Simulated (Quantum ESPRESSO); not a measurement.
# ZnO (2H polytype, cell built by hand): band edges, effective masses and transport, part 3 of 5

How do electrons and holes move in ZnO (2H polytype, cell built by hand)? Find the band edges, their curvature and the transport coefficients against doping.

Quantum ESPRESSO 7.5; DFT PBEsol, scalar-relativistic, plane waves, GBRV ultrasoft pseudopotentials.

So far, gap on the ground-state mesh (eV): step 2 (a first look on a coarse mesh) 0.664; step 3 (relaxation) 0.723. The relaxed cell has a = 3.231, c = 5.213 Å (conventional setting).

## (4) Ground state

The self-consistent density of the unstrained cell, on which its band runs build.

Contents of scf.in:

```
&CONTROL
  calculation = 'scf'
  prefix      = 'x'
  outdir      = './tmp'
  pseudo_dir  = './pseudo'
  tprnfor     = .true.
  tstress     = .true.
/
&SYSTEM
  ibrav       = 0
  nat         = 4
  ntyp        = 2
  ecutwfc     = 45.0
  ecutrho     = 270.0
  occupations = 'fixed'
  nbnd        = 28
/
&ELECTRONS
  conv_thr         = 1.0d-12
  mixing_beta      = 0.7
  electron_maxstep = 100
/
ATOMIC_SPECIES
 Zn     65.3800  Zn.upf
 O      15.9990  O.upf
CELL_PARAMETERS angstrom
     3.230972114    0.000000000    0.000000000
    -1.615486057    2.798103930    0.000000000
     0.000000000    0.000000000    5.213460943
ATOMIC_POSITIONS crystal
 Zn     0.333333333   0.666666667  -0.002027197
 Zn     0.666666667   0.333333333   0.497972803
 O      0.333333333   0.666666667   0.377027197
 O      0.666666667   0.333333333   0.877027197
K_POINTS automatic
 9 9 4 0 0 0
```

Started as:

```bash
$ OMP_NUM_THREADS=1 mpirun -n 4 pw.x -nk 4 -in scf.in > scf.out
```

Log:

```text
[banner, memory and clock lines left out]
Program PWSCF v.7.5

     Message from routine setup:
     using ibrav=0 with symmetry is DISCOURAGED, use correct ibrav instead

     G-vector sticks info

     bravais-lattice index     =            0
     lattice parameter (alat)  =       6.1057  a.u.
     unit-cell volume          =     318.0679 (a.u.)^3
     number of atoms/cell      =            4
     number of atomic types    =            2
     number of electrons       =        52.00
     number of Kohn-Sham states=           28
     kinetic-energy cutoff     =      45.0000  Ry
     charge density cutoff     =     270.0000  Ry
     scf convergence threshold =      1.0E-12
     mixing beta               =       0.7000
     number of iterations used =            8  plain     mixing
     Exchange-correlation= SLA  PW   PSX  PSC
                           (   1   4  10   8   0   0   0)

     celldm(1)=   6.105652  celldm(2)=   0.000000  celldm(3)=   0.000000
     celldm(4)=   0.000000  celldm(5)=   0.000000  celldm(6)=   0.000000

     crystal axes: (cart. coord. in units of alat)
               a(1) = (   1.000000   0.000000   0.000000 )
               a(2) = (  -0.500000   0.866025   0.000000 )
               a(3) = (   0.000000   0.000000   1.613589 )

     reciprocal axes: (cart. coord. in units 2 pi/alat)
               b(1) = (  1.000000  0.577350 -0.000000 )
               b(2) = (  0.000000  1.154701  0.000000 )
               b(3) = (  0.000000 -0.000000  0.619737 )

     PseudoPot. # 1 for Zn read from file:
     ./pseudo/Zn.upf
     Pseudo is Ultrasoft, Zval = 20.0
     Using radial grid of  943 points,  6 beta functions with:
                l(1) =   0
                l(2) =   0
                l(3) =   1
                l(4) =   1
                l(5) =   2
                l(6) =   2
     Q(r) pseudized with  8 coefficients,  rinner =    1.100   1.100   1.100
                                                       1.100   1.100

     PseudoPot. # 2 for O  read from file:
     ./pseudo/O.upf
     Pseudo is Ultrasoft + core correction, Zval =  6.0
     Using radial grid of  737 points,  5 beta functions with:
                l(1) =   0
                l(2) =   0
                l(3) =   1
                l(4) =   1
                l(5) =   2
     Q(r) pseudized with  8 coefficients,  rinner =    0.900   0.900   0.900
                                                       0.900   0.900

     atomic species   valence    mass     pseudopotential
     Zn               20.00    65.38000     Zn( 1.00)
     O                 6.00    15.99900     O ( 1.00)

     12 Sym. Ops. (no inversion) found ( 6 have fractional translation)

   Cartesian axes

     site n.     atom                  positions (alat units)
         1        Zn     tau(   1) = (  -0.0000000   0.5773503  -0.0032711  )
         2        Zn     tau(   2) = (   0.5000000   0.2886751   0.8035234  )
         3        O      tau(   3) = (  -0.0000000   0.5773503   0.6083669  )
         4        O      tau(   4) = (   0.5000000   0.2886751   1.4151614  )

     number of k points=    36
                       cart. coord. in units 2pi/alat
        k(    1) = (   0.0000000   0.0000000   0.0000000), wk =   0.0061728
        k(    2) = (   0.0000000   0.0000000   0.1549341), wk =   0.0123457
        k(    3) = (   0.0000000   0.0000000  -0.3098683), wk =   0.0061728
        k(    4) = (   0.0000000   0.1283001   0.0000000), wk =   0.0370370
        k(    5) = (   0.0000000   0.1283001   0.1549341), wk =   0.0740741
        k(    6) = (   0.0000000   0.1283001  -0.3098683), wk =   0.0370370
        k(    7) = (   0.0000000   0.2566001   0.0000000), wk =   0.0370370
        k(    8) = (   0.0000000   0.2566001   0.1549341), wk =   0.0740741
        k(    9) = (   0.0000000   0.2566001  -0.3098683), wk =   0.0370370
        k(   10) = (   0.0000000   0.3849002   0.0000000), wk =   0.0370370
        k(   11) = (   0.0000000   0.3849002   0.1549341), wk =   0.0740741
        k(   12) = (   0.0000000   0.3849002  -0.3098683), wk =   0.0370370
        k(   13) = (   0.0000000   0.5132002   0.0000000), wk =   0.0370370
        k(   14) = (   0.0000000   0.5132002   0.1549341), wk =   0.0740741
        k(   15) = (   0.0000000   0.5132002  -0.3098683), wk =   0.0370370
        k(   16) = (   0.1111111   0.1924501   0.0000000), wk =   0.0370370
[...]
k(   29) = (   0.2222222   0.3849002   0.1549341), wk =   0.0740741
        k(   30) = (   0.2222222   0.3849002  -0.3098683), wk =   0.0370370
        k(   31) = (   0.2222222   0.5132002   0.0000000), wk =   0.0740741
        k(   32) = (   0.2222222   0.5132002   0.1549341), wk =   0.1481481
        k(   33) = (   0.2222222   0.5132002  -0.3098683), wk =   0.0740741
        k(   34) = (   0.3333333   0.5773503   0.0000000), wk =   0.0123457
        k(   35) = (   0.3333333   0.5773503   0.1549341), wk =   0.0246914
        k(   36) = (   0.3333333   0.5773503  -0.3098683), wk =   0.0123457

     Dense  grid:    23751 G-vectors     FFT dimensions: (  32,  32,  54)

     Smooth grid:    12961 G-vectors     FFT dimensions: (  27,  27,  48)

     Check: negative core charge=   -0.000003

     Initial potential from superposition of free atoms

     starting charge      51.9997, renormalised to      52.0000
     Starting wfcs are   34 randomized atomic wfcs

     per-process dynamical memory:    30.6 Mb

     Self-consistent Calculation

     iteration #  1     ecut=    45.00 Ry     beta= 0.70
     Davidson diagonalization with overlap
     ethr =  1.00E-02,  avg # of iterations =  2.0

     total energy              =    -986.66113756 Ry
     estimated scf accuracy    <       0.80712185 Ry

     iteration #  2     ecut=    45.00 Ry     beta= 0.70
     Davidson diagonalization with overlap
     ethr =  1.55E-03,  avg # of iterations =  3.7

     total energy              =    -986.81423455 Ry
     estimated scf accuracy    <       1.40305432 Ry

     iteration #  3     ecut=    45.00 Ry     beta= 0.70
     Davidson diagonalization with overlap
     ethr =  1.55E-03,  avg # of iterations =  2.0

     total energy              =    -987.06981748 Ry
     estimated scf accuracy    <       0.00755147 Ry

     iteration #  4     ecut=    45.00 Ry     beta= 0.70
     Davidson diagonalization with overlap
     ethr =  1.45E-05,  avg # of iterations =  4.7

     total energy              =    -987.07279154 Ry
     estimated scf accuracy    <       0.00360904 Ry

     iteration #  5     ecut=    45.00 Ry     beta= 0.70
     Davidson diagonalization with overlap
     ethr =  6.94E-06,  avg # of iterations =  2.1

[...]
-114.2863-114.2863 -68.6449 -68.6449 -68.6414 -68.6414 -68.6414 -68.6414
    -8.8806  -8.8806   2.8062   2.8062   3.1145   3.1145   3.1145   3.1145
     4.3922   4.3922   4.3922   4.3922   6.5491   6.5491   8.4252   8.4252
     8.4252   8.4252  12.2305  12.2305

          k = 0.0000 0.1283 0.0000 (  1647 PWs)   bands (ev):

  -114.2864-114.2861 -68.6465 -68.6437 -68.6418 -68.6417 -68.6413 -68.6412
    -9.1803  -8.4535   2.9578   3.0816   3.1275   3.1410   3.2400   3.2944
     4.2311   4.2573   4.4846   4.5283   4.7417   7.5602   7.8467   8.1169
     8.6499   8.7375  10.4239  14.5243

          k = 0.0000 0.1283 0.1549 (  1636 PWs)   bands (ev):

  -114.2863-114.2862 -68.6461 -68.6441 -68.6417 -68.6415 -68.6413 -68.6411
    -9.0786  -8.5647   2.8667   2.9052   3.1007   3.1161   3.2247   3.2497
     4.2843   4.2997   4.4614   4.4772   5.4043   7.5303   7.7484   7.9801
     8.4887   8.6101  11.1774  13.9244

          k = 0.0000 0.1283-0.3099 (  1622 PWs)   bands (ev):

  -114.2862-114.2862 -68.6449 -68.6449 -68.6415 -68.6415 -68.6414 -68.6414
    -8.8264  -8.8264   2.7670   2.7670   3.1518   3.1518   3.1626   3.1626
     4.3898   4.3898   4.3917   4.3917   6.5436   6.5436   8.0872   8.0872
     8.2981   8.2981  12.6025  12.6025

          k = 0.0000 0.2566 0.0000 (  1635 PWs)   bands (ev):

  -114.2863-114.2861 -68.6462 -68.6439 -68.6424 -68.6420 -68.6418 -68.6412
    -8.9889  -8.3767   2.7979   3.1328   3.1744   3.2731   3.4509   3.4809
     4.1589   4.2711   4.4972   4.6317   4.7499   6.5472   7.2933   7.4229
     8.3913   8.4971  11.6985  15.6003

          k = 0.0000 0.2566 0.1549 (  1626 PWs)   bands (ev):

  -114.2862-114.2861 -68.6459 -68.6441 -68.6423 -68.6419 -68.6417 -68.6413
    -8.9010  -8.4678   2.7303   2.8948   3.2031   3.2388   3.3580   3.3966
     4.2456   4.3082   4.4681   4.5233   5.4763   6.6904   7.0940   7.5872
     8.2264   8.3452  12.1480  14.7753

          k = 0.0000 0.2566-0.3099 (  1616 PWs)   bands (ev):

  -114.2862-114.2862 -68.6450 -68.6450 -68.6421 -68.6421 -68.6414 -68.6414
[...]
7.9723   7.9723  13.3553  13.3553

          k = 0.0000 0.3849 0.0000 (  1617 PWs)   bands (ev):

  -114.2862-114.2861 -68.6458 -68.6440 -68.6430 -68.6427 -68.6420 -68.6414
[...]
7.9767   8.2032  13.0434  16.3114

          k = 0.0000 0.3849 0.1549 (  1617 PWs)   bands (ev):

  -114.2862-114.2861 -68.6456 -68.6444 -68.6429 -68.6426 -68.6419 -68.6415
[...]
7.9670   8.0259  13.2118  15.3095

          k = 0.0000 0.3849-0.3099 (  1624 PWs)   bands (ev):

  -114.2861-114.2861 -68.6451 -68.6451 -68.6427 -68.6427 -68.6417 -68.6417
[...]
7.5879   7.5879  14.0271  14.0271

          k = 0.0000 0.5132 0.0000 (  1604 PWs)   bands (ev):

  -114.2861-114.2860 -68.6454 -68.6442 -68.6435 -68.6430 -68.6421 -68.6414
[...]
7.5720   7.9976  14.2717  15.8514

          k = 0.0000 0.5132 0.1549 (  1612 PWs)   bands (ev):

  -114.2861-114.2861 -68.6454 -68.6447 -68.6433 -68.6429 -68.6420 -68.6415
[...]
7.7025   7.8040  14.0833  15.2774

          k = 0.0000 0.5132-0.3099 (  1622 PWs)   bands (ev):

  -114.2861-114.2861 -68.6452 -68.6452 -68.6430 -68.6430 -68.6418 -68.6418
[...]
7.4094   7.4094  14.3933  14.3933

          k = 0.1111 0.1925 0.0000 (  1641 PWs)   bands (ev):

  -114.2863-114.2861 -68.6463 -68.6438 -68.6422 -68.6419 -68.6416 -68.6413
[...]
8.4842   8.5252  11.3649  15.3282

          k = 0.1111 0.1925 0.1549 (  1630 PWs)   bands (ev):

[...]
k = 0.1111 0.1925-0.3099 (  1612 PWs)   bands (ev):

[...]
k = 0.1111 0.3208 0.0000 (  1624 PWs)   bands (ev):

[...]
k = 0.1111 0.3208 0.1549 (  1630 PWs)   bands (ev):

[...]
k = 0.1111 0.3208-0.3099 (  1634 PWs)   bands (ev):

[...]
k = 0.1111 0.4491 0.0000 (  1627 PWs)   bands (ev):

[...]
k = 0.1111 0.4491 0.1549 (  1607 PWs)   bands (ev):

[...]
k = 0.1111 0.4491-0.3099 (  1614 PWs)   bands (ev):

[...]
k = 0.1111 0.5774 0.0000 (  1614 PWs)   bands (ev):

[...]
k = 0.1111 0.5774 0.1549 (  1614 PWs)   bands (ev):

[...]
k = 0.1111 0.5774-0.3099 (  1608 PWs)   bands (ev):

[...]
k = 0.2222 0.3849 0.0000 (  1611 PWs)   bands (ev):

[...]
k = 0.2222 0.3849 0.1549 (  1618 PWs)   bands (ev):

  -114.2861-114.2861 -68.6455 -68.6445 -68.6428 -68.6427 -68.6422 -68.6418
[...]
7.4866   7.8580  14.1053  15.8225

          k = 0.2222 0.3849-0.3099 (  1610 PWs)   bands (ev):

  -114.2861-114.2861 -68.6451 -68.6451 -68.6426 -68.6426 -68.6420 -68.6420
[...]
7.4962   7.4962  14.7645  14.7645

          k = 0.2222 0.5132 0.0000 (  1622 PWs)   bands (ev):

  -114.2861-114.2861 -68.6452 -68.6445 -68.6433 -68.6430 -68.6426 -68.6420
[...]
7.2354   7.4389  15.3143  16.3412

          k = 0.2222 0.5132 0.1549 (  1620 PWs)   bands (ev):

  -114.2861-114.2861 -68.6452 -68.6448 -68.6431 -68.6428 -68.6425 -68.6421
[...]
7.1019   7.5616  15.2626  16.1247

          k = 0.2222 0.5132-0.3099 (  1616 PWs)   bands (ev):

  -114.2861-114.2861 -68.6451 -68.6451 -68.6428 -68.6428 -68.6423 -68.6423
    -8.3640  -8.3640   2.8394   2.8394   3.3382   3.3382   3.6937   3.6937
     4.3550   4.3550   4.6886   4.6886   5.1610   5.1610   6.4207   6.4207
     7.5220   7.5220  15.5455  15.5455

          k = 0.3333 0.5774 0.0000 (  1632 PWs)   bands (ev):

  -114.2861-114.2861 -68.6449 -68.6449 -68.6432 -68.6430 -68.6430 -68.6422
    -8.3466  -8.3466   2.9875   3.3928   3.3928   3.7264   4.0350   4.0350
     4.1762   4.3214   4.3364   4.3364   5.0163   5.2649   5.2649   6.8607
     6.8607   7.0506  16.5321  16.5323

          k = 0.3333 0.5774 0.1549 (  1632 PWs)   bands (ev):

  -114.2861-114.2861 -68.6451 -68.6451 -68.6430 -68.6428 -68.6428 -68.6424
    -8.3410  -8.3410   3.0497   3.1842   3.1842   3.5247   3.8704   3.8704
     4.2118   4.3045   4.6190   4.6190   5.1732   5.1732   5.3640   6.7571
     7.2072   7.2072  16.4827  16.6046

          k = 0.3333 0.5774-0.3099 (  1596 PWs)   bands (ev):

  -114.2861-114.2861 -68.6450 -68.6450 -68.6426 -68.6426 -68.6425 -68.6425
    -8.3353  -8.3353   2.9961   2.9961   3.2365   3.2365   3.8190   3.8190
     4.2622   4.2622   4.8071   4.8071   5.0669   5.0669   6.0751   6.0751
     7.5411   7.5411  16.7748  16.7750

     highest occupied, lowest unoccupied level (ev):     8.8277    9.5505

!    total energy              =    -987.07320666 Ry
     estimated scf accuracy    <          5.6E-13 Ry

     The total energy is the sum of the following terms:
     one-electron contribution =    -802.72333529 Ry
     hartree contribution      =     422.85399392 Ry
     xc contribution           =     -98.08392908 Ry
     ewald contribution        =    -509.11993621 Ry

     convergence has been achieved in  13 iterations

     Forces acting on atoms (cartesian axes, Ry/au):

     atom    1 type  1   force =     0.00000000    0.00000000   -0.00000571
     atom    2 type  1   force =     0.00000000    0.00000000   -0.00000571
     atom    3 type  2   force =     0.00000000    0.00000000    0.00000571
     atom    4 type  2   force =     0.00000000    0.00000000    0.00000571

     Total force =     0.000011     Total SCF correction =     0.000000

     Computing stress (Cartesian axis) and pressure

          total   stress  (Ry/bohr**3)                   (kbar)     P=        0.87
   0.00000527   0.00000000  -0.00000000            0.78        0.00       -0.00
   0.00000000   0.00000527  -0.00000000            0.00        0.78       -0.00
  -0.00000000  -0.00000000   0.00000712           -0.00       -0.00        1.05

     XML data file, charge density, pseudopotentials, collected wavefunctions
```

Run time: 22 s. Hardware: 4 MPI ranks of Intel Xeon at 2.70GHz, shared host; peak memory 0.09 GiB.

Numbers from this step:

```yaml
free_energy: -13429.8151 eV
```

At this level the gap is 0.72 eV on the k-mesh of the self-consistent run, which can miss the band edges.

(Part 3 of 5 ends here.)

[Launcher and loader lines and one remark on files are left out of these logs.]

[Logs are printed without paths, hosts, clocks, repeated set-up lines and the standing remarks that a program may print on its own settings, such as how far it seeks lower states.]

[Hosts, paths, dates, database ids (printed as entryN), source tags and the programs' standing remarks are cut or masked in the printed files.]
